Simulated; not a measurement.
**Pd(100) / 5.5 Å vacuum / Pt(100) under bias**

Do two unlike metals across vacuum rectify? Test case: Pd(100) / 5.5 Å vacuum / Pt(100).

Main program and level: unnamed code; plane-wave DFT, PBE, PAW files; density and current solved under bias between two reservoirs (Landauer), atoms on ideal sites; PAW set soft_1.

## 1. The starting structure

The cell holds 26 atoms: 13 Pd and 13 Pt. Cell: a = 2.751 Å, b = 2.751 Å, c = 66.758 Å, α = 90.0°, β = 90.0°, γ = 90.0°. It derives from Pd and Pt. Regions: left lead, 13 atoms (13 Pd); right lead, 13 atoms (13 Pt). Vacuum lies along c.

## 2. The bias sweep

The density is solved on a 7×7 mesh with one point along the slab's normal, since vacuum closes the cell; the transmission takes a finer 16×16 mesh, because tunnelling weighs small parts of the zone. The current is taken at 300 K, and the energy step of 0.036 eV resolves that Fermi function; the density is filled with the wider smearing of 0.1 eV, which the coarser mesh needs. The outer part of each lead acts as a reservoir. Both signs of the bias are run because the two electrodes differ.

n

File input.yaml:

```yaml
crystal:
  lattice:
    - [2.7505039575, 0.0, 0.0]
    - [0.0, 2.7505039575, 0.0]
    - [0.0, 0.0, 66.7583515411]
  atoms:
    - { symbol: Pd, position: [0.0, 0.0, 0.1048557946] }
    - { symbol: Pd, position: [0.5, 0.5, 0.1339892282] }
    - { symbol: Pd, position: [0.0, 0.0, 0.1631226618] }
    - { symbol: Pd, position: [0.5, 0.5, 0.1922560954] }
    - { symbol: Pd, position: [0.0, 0.0, 0.2213895289] }
    - { symbol: Pd, position: [0.5, 0.5, 0.2505229625] }
    - { symbol: Pd, position: [0.0, 0.0, 0.2796563961] }
    - { symbol: Pd, position: [0.5, 0.5, 0.3087898296] }
    - { symbol: Pd, position: [0.0, 0.0, 0.3379232632] }
    - { symbol: Pd, position: [0.5, 0.5, 0.3670566968] }
    - { symbol: Pd, position: [0.0, 0.0, 0.3961901304] }
    - { symbol: Pd, position: [0.5, 0.5, 0.4253235639] }
    - { symbol: Pd, position: [0.0, 0.0, 0.4544569975] }
    - { symbol: Pt, position: [0.0, 0.0, 0.5368436933] }
    - { symbol: Pt, position: [0.5, 0.5, 0.5667020693] }
    - { symbol: Pt, position: [0.0, 0.0, 0.5965604453] }
    - { symbol: Pt, position: [0.5, 0.5, 0.6264188213] }
    - { symbol: Pt, position: [0.0, 0.0, 0.6562771973] }
    - { symbol: Pt, position: [0.5, 0.5, 0.6861355733] }
    - { symbol: Pt, position: [0.0, 0.0, 0.7159939493] }
    - { symbol: Pt, position: [0.5, 0.5, 0.7458523253] }
    - { symbol: Pt, position: [0.0, 0.0, 0.7757107013] }
    - { symbol: Pt, position: [0.5, 0.5, 0.8055690773] }
    - { symbol: Pt, position: [0.0, 0.0, 0.8354274533] }
    - { symbol: Pt, position: [0.5, 0.5, 0.8652858294] }
    - { symbol: Pt, position: [0.0, 0.0, 0.8951442054] }
kpoints:
  mp_grid: { grid: [7, 7, 1] }
hamiltonian:
  xc: pbe
  pseudopotentials: { kind: paw, paw: { folder: soft_1 } }
scf:
  occupations: { method: fermi_dirac, width: 0.1 }
  max_iter: 80
output:
  current_voltage:
    leads: [[5, 7], [18, 20]]
    bias: [0.8, -0.8, 1.6, -1.6]
    kmesh: [16, 16]
    de: 0.036
    electrode_ends: [12, 13]
  write_potential: true
  write_density: true
  volumetric_format: npy
  elf: true
```

Started as:

```sh
$ dft run input.yaml --threads 8 --pin off --max-ram 15360MiB --backend cpu --events-out ev --progress --plain --runs-dir out
```

Numbers of over 12 decimals in the logs are rounded to 6 here.

What it wrote:

```text
Engine: dft, aarch64-unknown-linux-gnu
Pseudopotentials: kind: paw
Pseudopotential: Pd, paw, valence charge 18, recommended cutoff 420 eV (normal), soft_1/Pd.paw
Pseudopotential: Pt, paw, valence charge 18, recommended cutoff 420 eV (normal), soft_1/Pt.paw
Functional definition: PBE
  parameter kappa = 0.804
  parameter beta = 0.066725
  exchange = pbe_x(kappa = kappa, mu = beta*pi^2/3)
  correlation = pbe_c(beta = beta)
Crystal: 26 atoms, lattice volume = 505.045 Å³
Basis set: ecut = 420 eV, 10059 PW (Γ)
Bands: 281, of which v1, the nominal top of the filled ones, is band 234 counted from 1 (233 counted from 0)
Symmetry: 8 space group operations
Space group: P4mm (ITA 99), of the structure as read, at distance tolerance 8.0e-5 Å
k-points: 10 of 49
Non-local potential: Pd, projectors of the file, l = 0: 2, l = 1: 2, l = 2: 2, l = 3: 1
Non-local potential: Pt, projectors of the file, l = 0: 3, l = 1: 2, l = 2: 2, l = 3: 1
PAW form: soft (Blöchl's): semilocal exchange-correlation on the pseudo side does not see the compensation charge
PAW one-centre angular grid: Pd, 590 points (default); XC on 64 Gauss nodes
PAW one-centre angular grid: Pt, 590 points (default); XC on 64 Gauss nodes
Initial wavefunctions: pseudopotential atomic-orbital guess
Functional: x = pbe(κ = 0.804, μ = 0.219515), c = pbe(β = 0.066725)
SCF iter   1: F=—  HF=-253500.168377 eV  |F-HF|=—  |Δ(HF+E_count)|=         —  Δρ=1.80e-1  dr2=1.75e4  ethr=3.10e-3  ⟨swp⟩=6.2  Hψ=10411  notcnv=0  defer=63
preconditioner: auto → LDOS  [metal: Δε(μ)=0.027 eV  Ē_g=7.961 eV  σ=0.100 eV  W_gap=0.07  n_scr=180 (ndim 8)  ℏωp=26.6 eV  f_vac=0.213  D(μ)=19.94/eV (n_scr^D=172)  β→1.0]
SCF iter   2: F=—  HF=-253509.941069 eV  |F-HF|=—  |Δ(HF+E_count)|=    9.77e0  Δρ=1.88e-1  dr2=8.17e3  ethr=3.10e-3  ⟨swp⟩=3.2  Hψ=7271  notcnv=0  defer=193
SCF iter   3: F=—  HF=-253469.661961 eV  |F-HF|=—  |Δ(HF+E_count)|=    4.03e1  Δρ=5.33e-2  dr2=3.71e3  ethr=3.10e-3  ⟨swp⟩=3.0  Hψ=6302  notcnv=0  defer=235
SCF iter   4: F=—  HF=-253466.796050 eV  |F-HF|=—  |Δ(HF+E_count)|=    2.87e0  Δρ=2.57e-2  dr2=5.90e2  ethr=3.10e-3  ⟨swp⟩=1.7  Hψ=3259  notcnv=0  defer=232
SCF iter   5: F=—  HF=-253466.602118 eV  |F-HF|=—  |Δ(HF+E_count)|=   1.94e-1  Δρ=1.94e-2  dr2=3.67e2  ethr=3.10e-3  ⟨swp⟩=2.1  Hψ=2675  notcnv=0  defer=232
SCF iter   6: F=—  HF=-253466.444374 eV  |F-HF|=—  |Δ(HF+E_count)|=   1.58e-1  Δρ=3.84e-3  dr2=3.49e0  ethr=3.10e-3  ⟨swp⟩=1.5  Hψ=3254  notcnv=0  defer=230
SCF iter   7: F=—  HF=-253466.416060 eV  |F-HF|=—  |Δ(HF+E_count)|=   2.83e-2  Δρ=4.40e-3  dr2=1.74e1  ethr=7.45e-4  ⟨swp⟩=1.7  Hψ=3208  notcnv=0  defer=232  recentre
SCF iter   8: F=—  HF=-253466.404297 eV  |F-HF|=—  |Δ(HF+E_count)|=   1.18e-2  Δρ=1.68e-3  dr2=2.13e0  ethr=7.45e-4  ⟨swp⟩=1.7  Hψ=3253  notcnv=0  defer=232
SCF iter   9: F=—  HF=-253466.400839 eV  |F-HF|=—  |Δ(HF+E_count)|=   3.46e-3  Δρ=7.16e-4  dr2=3.40e-1  ethr=4.54e-4  ⟨swp⟩=1.5  Hψ=2939  notcnv=0  defer=232
SCF iter  10: F=—  HF=-253466.399551 eV  |F-HF|=—  |Δ(HF+E_count)|=   1.29e-3  Δρ=2.66e-4  dr2=5.75e-2  ethr=7.27e-5  ⟨swp⟩=1.7  Hψ=3260  notcnv=0  defer=232
SCF iter  11: F=—  HF=-253466.399411 eV  |F-HF|=—  |Δ(HF+E_count)|=   1.40e-4  Δρ=9.75e-5  dr2=6.65e-3  ethr=1.23e-5  ⟨swp⟩=1.7  Hψ=2701  notcnv=0  defer=232
SCF iter  12: F=—  HF=-253466.399381 eV  |F-HF|=—  |Δ(HF+E_count)|=   3.03e-5  Δρ=3.48e-5  dr2=2.72e-4  ethr=1.42e-6  ⟨swp⟩=1.7  Hψ=3086  notcnv=0  defer=232
SCF iter  13: F=—  HF=-253466.399355 eV  |F-HF|=—  |Δ(HF+E_count)|=   2.52e-5  Δρ=1.12e-5  dr2=1.28e-5  ethr=5.81e-8  ⟨swp⟩=1.6  Hψ=2969  notcnv=0  defer=232
SCF iter  14: F=—  HF=-253466.398679 eV  |F-HF|=—  |Δ(HF+E_count)|=   6.77e-4  Δρ=4.90e-6  dr2=1.45e-6  ethr=2.74e-9  ⟨swp⟩=1.4  Hψ=3182  notcnv=0  defer=233
SCF iter  15: F=—  HF=-253466.398679 eV  |F-HF|=—  |Δ(HF+E_count)|=   4.60e-9  Δρ=2.26e-6  dr2=1.24e-7  ethr=3.10e-10  ⟨swp⟩=1.4  Hψ=2706  notcnv=0  defer=233
SCF iter  16: F=-253466.398679 eV  HF=-253466.398679 eV  |F-HF|=1.80e-8  |Δ(HF+E_count)|=   6.64e-9  Δρ=1.16e-6  dr2=1.96e-8  ethr=2.14e-11  ⟨swp⟩=11.6  Hψ=10234  notcnv=0
SCF 1 converged in 16 iterations: F = -253466.398679 eV  dr2 = 1.96e-8
[...]
bias +0 V, iteration  1: dr2 3.39e-1 eV, mean Fermi level 15.3107 eV
bias +0 V, iteration  2: dr2 2.40e-2 eV, mean Fermi level 15.3072 eV
bias +0 V, iteration  3: dr2 1.66e-2 eV, mean Fermi level 15.3128 eV
bias +0 V, iteration  4: dr2 1.37e-3 eV, mean Fermi level 15.3105 eV
bias +0 V, iteration  5: dr2 8.64e-4 eV, mean Fermi level 15.3113 eV
bias +0 V, iteration  6: dr2 3.76e-5 eV, mean Fermi level 15.3111 eV
bias +0 V, iteration  7: dr2 1.99e-5 eV, mean Fermi level 15.3111 eV
bias +0 V, iteration  8: dr2 1.80e-5 eV, mean Fermi level 15.3111 eV
bias +0 V, iteration  9: dr2 6.26e-7 eV, mean Fermi level 15.3111 eV
bias +0 V, iteration 10: dr2 2.56e-7 eV, mean Fermi level 15.3111 eV
bias +0 V, iteration 11: dr2 3.01e-7 eV, mean Fermi level 15.3111 eV
bias +0 V, iteration 12: dr2 6.43e-8 eV, mean Fermi level 15.3111 eV
bias +0.8 V, iteration  1: dr2 3.64e3 eV, mean Fermi level 15.4443 eV
bias +0.8 V, iteration  2: dr2 1.73e3 eV, mean Fermi level 15.3110 eV
[...]
bias -1.6 V, iteration  9: dr2 5.14e-6 eV, mean Fermi level 15.3033 eV
bias -1.6 V, iteration 10: dr2 3.37e-6 eV, mean Fermi level 15.3032 eV
bias -1.6 V, iteration 11: dr2 1.30e-6 eV, mean Fermi level 15.3032 eV
bias -1.6 V, iteration 12: dr2 3.03e-7 eV, mean Fermi level 15.3032 eV
bias -1.6 V, iteration 13: dr2 3.55e-8 eV, mean Fermi level 15.3032 eV
transmission: 194 of 1935 steps passed
transmission: 387 of 1935 steps passed
[...]
transmission: 2160 of 2160 steps passed
WARN: The output density's exchange-correlation potential varies sharply where the density is thin. Do not read a vacuum level from v_tot or v_xc, or from such a field of the output density. On a cell that repeats whose density bears no net charge and no dipole along the vacuum's axis use v_es (v_loc + v_h of the components); under efield.dipole_correction with no amplitude use v_es + v_field, which holds any externa [...]
SCF converged after 16 iterations
Free energy (F): -253466.398679 eV
Harris-Foulkes:  -253466.398679 eV  (|F-HF|=1.80e-8)
Internal energy: -253464.840613 eV  (E = F + TS)
E sigma→0 (E₀):  -253465.619646 eV
Entropy (-TS):   -1.558065 eV (-59.926 meV/atom)
Fermi energy:    15.305708 eV
--- Per-component energies (eV) ---
  E_band       = -6360.244179
  E_kinetic    = 13598.447760
  E_local      = -798303.538975  (includes V_loc(G=0)·N_el)
  E_nonlocal   = 7471.365921
  E_hartree    = 393177.319391
  E_xc         = -4820.465512
  E_vxc        = -5804.394374  (∫ρ·V_xc dr)
  E_paw        = -172833.199690  (= ΣΔE_a)
  E_vpaw       = -9676.762086  (= ΣTr[D̂ρ^β])
  E_aug_tail   = 0.018343  (compensation charges beyond the density's cutoff)
  E_ewald      = 308245.212149
  E_smearing   = -1.558065  (= −TS)
  E_closure    = 0.000000  (closes the sum)
  Σ components = -253466.398679   (vs F -253466.398679, Δ=0.00e0)
--- Band table (eV; the first three rows and the last of 10) ---
  k-point 0: bands = [... 230 lower, 14.9402, 14.9402, 14.9633, 14.9836, 15.0807, 15.1317, 15.1696, 15.2203, ... 43 higher]
  k-point 1: bands = [... 230 lower, 14.7140, 14.7391, 14.7449, 14.8862, 14.9034, 14.9794, 15.0112, 15.0704, ... 43 higher]
  k-point 2: bands = [... 230 lower, 14.8459, 14.8955, 14.9226, 15.0279, 15.0399, 15.0770, 15.0919, 15.1707, ... 43 higher]
  k-point 9: bands = [... 230 lower, 15.6488, 15.6586, 15.9906, 15.9960, 16.3541, 17.1645, 17.7472, 18.0283, ... 43 higher]
--- Current–voltage curve ---
  leads      : [5, 7] from 7.00 to 30.34 and [18, 20] from 35.84 to 59.76 Å, reservoirs outside 21.85 and 44.54
  electrodes : end at 30.34 and 35.84 Å
  density    : 321 bands, filled at a thermal energy of 1.000e-1 eV; current at 300 K
  bias (V)   current (A)   every other point   every other energy   edges, levels   drop (V)   electrons moved   misfit (meV)   iterations
        +0      0.0000e0            0.0000e0             0.0000e0        0.0000e0     +0.000            0.00e0           45.4   12
      +0.8     1.2121e-6           1.1479e-6            1.2103e-6       3.8891e-9     +0.795           1.21e-2           46.7   19
      -0.8    -1.3641e-6          -1.2884e-6           -1.3604e-6       6.0129e-9     -0.796          -1.20e-2           46.7   12
      +1.6     2.3266e-6           2.2207e-6            2.3213e-6       1.7983e-8     +1.588           2.35e-2           47.8   15
      -1.6    -3.0199e-6          -2.9129e-6           -3.0157e-6       2.0033e-8     -1.589          -2.38e-2           47.2   13
  At 0 V the conductance is 1.4236e-6 S, 1.8817e13 S/m².
```

Wall time 19 min (8 threads of Arm Neoverse V2, shared host); peak memory 6.5 GiB.

The column dr2 measures how far the density is from self-consistency, as an energy; F and HF (Harris–Foulkes) agree once it is small.

This step gave:

```
free energy                               : -253466.3987 eV
energy at zero smearing                   : -253465.6196 eV
Fermi energy                              : 15.31 eV
conductance at 0 V                        : 1.88e13 S/m²
conductance at 0 V per cell               : 0.01837 G₀
current at 0.8 V                          : 1.21e-6 A
voltage drop at 0.8 V                     : 0.7955 V
current at -0.8 V                         : -1.36e-6 A
voltage drop at -0.8 V                    : -0.7962 V
current at 1.6 V                          : 2.33e-6 A
voltage drop at 1.6 V                     : 1.588 V
current at -1.6 V                         : -3.02e-6 A
voltage drop at -1.6 V                    : -1.589 V
cell area                                 : 7.565 Å²
I/V at the lowest positive bias, per cell : 0.01956 G₀
```

Cell area 7.565 Å². Table of current through one cell, I by bias:

```csv
bias (V),"current through one cell, I (μA)"
-1.60,-3.02
-0.80,-1.36
0.00,0
0.80,1.21
1.60,2.33
```

Curves for up to five of the biases; the window between the two Fermi levels is ±V/2. The transmission per spin, zone mean by energy, zero at the mean Fermi level; read off at these points:

```csv
energy (eV),0 V,0.8 V,-0.8 V,1.6 V,-1.6 V
-1.00,-,-,-,0.00513,0.00991
-0.90,-,-,-,0.00966,0.00964
-0.80,-,-,-,0.0108,0.0109
-0.70,-,-,-,0.0118,0.0158
-0.60,-,0.0217,0.0275,0.0146,0.0192
-0.58,-,0.0214,0.0299,0.0157,0.0209
-0.54,-,0.0279,0.0275,0.0134,0.0243
-0.50,-,0.0202,0.0278,0.0128,0.0238
-0.40,-,0.0221,0.0247,0.0118,0.0227
-0.30,-,0.0212,0.0282,0.0177,0.0255
-0.29,-,0.0219,0.0294,0.0189,0.0256
-0.25,0.0242,0.0237,0.0230,0.0180,0.0295
-0.20,0.0270,0.0195,0.0222,0.0166,0.0291
-0.18,0.0293,0.0202,0.0228,0.0169,0.0281
-0.14,0.0207,0.0214,0.0217,0.0240,0.0266
-0.10,0.0200,0.0193,0.0212,0.0204,0.0257
0.00,0.0185,0.0195,0.0201,0.0222,0.0270
0.10,0.0179,0.0187,0.0196,0.0225,0.0308
0.14,0.0177,0.0175,0.0222,0.0269,0.0259
0.20,0.0175,0.0188,0.0246,0.0216,0.0253
0.30,-,0.0177,0.0197,0.0218,0.0244
0.40,-,0.0181,0.0198,0.0230,0.0236
0.50,-,0.0184,0.0200,0.0221,0.0255
0.60,-,0.0191,0.0202,0.0241,0.0296
0.70,-,-,-,0.0221,0.0240
0.80,-,-,-,0.0228,0.0250
0.90,-,-,-,0.0236,0.0257
1.00,-,-,-,0.0250,0.0261
```

Table of open channels of the leads at 0 V, zone mean by energy, zero at the Fermi level:

```csv
energy (eV),channels left,channels right
-0.288,2.38,2.33
-0.252,2.34,2.33
-0.216,2.25,2.36
-0.180,2.30,2.5
-0.144,2.23,2.47
-0.108,2.06,2.39
-0.072,1.91,2.21
-0.036,1.60,2.10
0.000,1.38,1.88
0.036,1.22,1.82
0.072,1.00,1.66
0.108,1.00,1.44
0.144,0.973,1.29
0.180,1.02,1.19
0.216,0.863,1.16
0.252,0.754,1.14
0.288,0.676,1.10
```

Table of Hartree potential energy less that at 0 V, planar mean by z:

```csv
z (Å),0.8 V (eV),-0.8 V (eV),1.6 V (eV),-1.6 V (eV)
0.0,0.00792,-0.00253,0.00641,-0.00612
2.5,0.190,-0.185,0.374,-0.372
5.0,0.363,-0.362,0.725,-0.723
7.5,0.402,-0.404,0.804,-0.806
10.0,0.403,-0.404,0.806,-0.807
12.5,0.403,-0.404,0.805,-0.806
15.0,0.402,-0.403,0.805,-0.806
17.5,0.401,-0.402,0.802,-0.803
20.0,0.400,-0.403,0.798,-0.803
22.5,0.401,-0.403,0.802,-0.805
25.0,0.401,-0.402,0.801,-0.804
27.5,0.401,-0.402,0.800,-0.803
30.0,0.399,-0.401,0.796,-0.801
32.5,0.164,-0.152,0.348,-0.304
35.0,-0.393,0.391,-0.772,0.773
37.5,-0.395,0.392,-0.786,0.781
40.0,-0.396,0.395,-0.792,0.788
42.5,-0.394,0.394,-0.787,0.786
45.0,-0.395,0.393,-0.787,0.784
47.5,-0.396,0.394,-0.791,0.788
50.0,-0.396,0.395,-0.792,0.790
52.5,-0.396,0.395,-0.792,0.790
55.0,-0.397,0.395,-0.794,0.792
57.5,-0.397,0.396,-0.793,0.792
60.0,-0.397,0.396,-0.795,0.793
62.5,-0.302,0.306,-0.615,0.614
65.0,-0.120,0.126,-0.252,0.251
```

Valence density in the ca plane at fractional y = 0.000, with atoms of Pd and Pt within 0.2 Å of it. It is the smooth field of the valence electrons, not physical close to the nuclei.

Values in e/Å³, 5 rows by 16 columns, each cell a mean:
```
 1  9  1  0  1  9  1  0  0  0  5  4  0  0  5  4
 0  1  0  0  0  1  0  0  0  0  1  1  0  0  1  1
 0  0  0  0  0  0  0  0  0  0  0  0  0  0  0  0
 0  3  1  0  1  3  0  0  0  0  2  2  0  0  2  2
 1 12  2  0  2 12  1  0  0  0  6  6  0  0  6  5
```
Columns run along c (16.0 Å, from fractional 0.38 to 0.62 of the cell), rows up along a (2.8 Å). Atoms in or near the plane, at fractional coordinates: Pd at (0.40, 0.00), Pd at (0.45, 0.00), Pt at (0.54, 0.00), Pt at (0.60, 0.00).

ELF in the ca plane at fractional y = 0.000, with atoms of Pd and Pt within 0.2 Å of it. It is the smooth field of the valence electrons, not physical close to the nuclei.

Ten even steps from '0' (0.00) to '9' (0.59), each cell a mean:
```
24754663222356447631000012469999742223599996
33566643322346666421000012357887533333468874
33345433333333454321000002345554434444445544
33333333333333333221000001345544344444444444
33334333333333343221000001344543334444444444
33466533333335665321000012346776433333457764
34665653222356557521000012468998642223589986
25743673222366436631000012479999742223699997
```
Columns run along c (16.0 Å, from fractional 0.38 to 0.62 of the cell), rows up along a (2.8 Å). Atoms in or near the plane, at fractional coordinates: Pd at (0.40, 0.00), Pd at (0.45, 0.00), Pt at (0.54, 0.00), Pt at (0.60, 0.00).

Electrostatic potential energy in the ca plane at fractional y = 0.000, with atoms of Pd and Pt within 0.2 Å of it. With pseudopotentials it is smooth inside the atoms' cores, unlike the true potential.

Ten even steps from '0' (-55 eV) to '9' (21 eV), each cell a mean:
```
98410269999973103799999999972001699999720016
99643589999986436899999999985224899999852248
99877899999998778999999999998778999999987689
99999999999999999999999999999999999999999899
99988999999999889999999999999888999999988889
99755689999997557999999999997446899999864468
98521379999984224899999999983002799999730027
98400158999973002799999999971001599999610015
```
Columns run along c (16.0 Å, from fractional 0.38 to 0.62 of the cell; values clipped at the 3rd and 97th percentile), rows up along a (2.8 Å). Atoms in or near the plane, at fractional coordinates: Pd at (0.40, 0.00), Pd at (0.45, 0.00), Pt at (0.54, 0.00), Pt at (0.60, 0.00).

The biased cycles converged, and the potential of a lead differs from one period to the next by at most 48 meV, within some hundredths of an eV as wanted.

By hand: at 1.6 V the transmission averages 0.0189 per spin between −V/2 and V/2, so I ≈ G0 T V = 7.748×10⁻⁵ S × 0.0189 × 1.6 V = 2.3e-6 A, against 2.3e-6 A from the program's sum.

## 3. Slope of the curve

v

This step: plane-wave DFT, PBE, PAW files; density and current solved under bias between two reservoirs (Landauer), differences of the sweep; PAW set soft_1.

The dI/dV by differences by bias:

```csv
bias (V),dI/dV by differences (G0 a cell)
-1.200,0.0267
-0.400,0.0220
0.400,0.0196
1.200,0.0180
```

Rectification, by row:

```csv
|V| (V),I(+V) / |I(-V)|
0.8,0.8886
1.6,0.7704
```

## 4. Results

```
conductance at 0 V        : 1.9e13 S/m²
current density at -1.6 V : -3.99e13 A/m²
current density at -0.8 V : -1.80e13 A/m²
current density at 0.8 V  : 1.60e13 A/m²
current density at 1.6 V  : 3.08e13 A/m²
voltage drop at 1.6 V     : 1.59 V
```

What this shows: The junction passes 3.1e13 A/m² at 1.6 V and has a conductance of 1.9e13 S/m² at 0 V. With 0.018 G0 per surface cell the junction is in the tunnelling regime. 99.3 % of the bias falls between the cuts in the two leads at 1.6 V, the rest at the reservoirs. From 0.8 to 1.6 V in size, I/V changes by a factor of 0.96 on the positive branch (near linear) and 1.1 on the negative one (near linear). At ±1.6 V the current is 1.3 times larger when the upper lead has the higher Fermi level, and the half mesh gives the same sense (1.3). On every other k-point the current differs by up to 5.5 % (at -0.8 V), a sign, though no proof, that the mesh serves. Spin-orbit coupling is left out, which matters for Pt. Pt(100) is compressed by 0.82 % in plane to fit Pd(100), at its own atomic volume. 1 further run is left out: refused by the program, or repeats without effect or without named leads.

[Logs are printed without paths, hosts, clocks, repeated set-up lines and the standing remarks that a program may print on its own settings, such as how far it seeks lower states.]

[Hosts, paths, dates, database ids (printed as entryN), source tags and the programs' standing remarks are cut or masked in the printed files.]
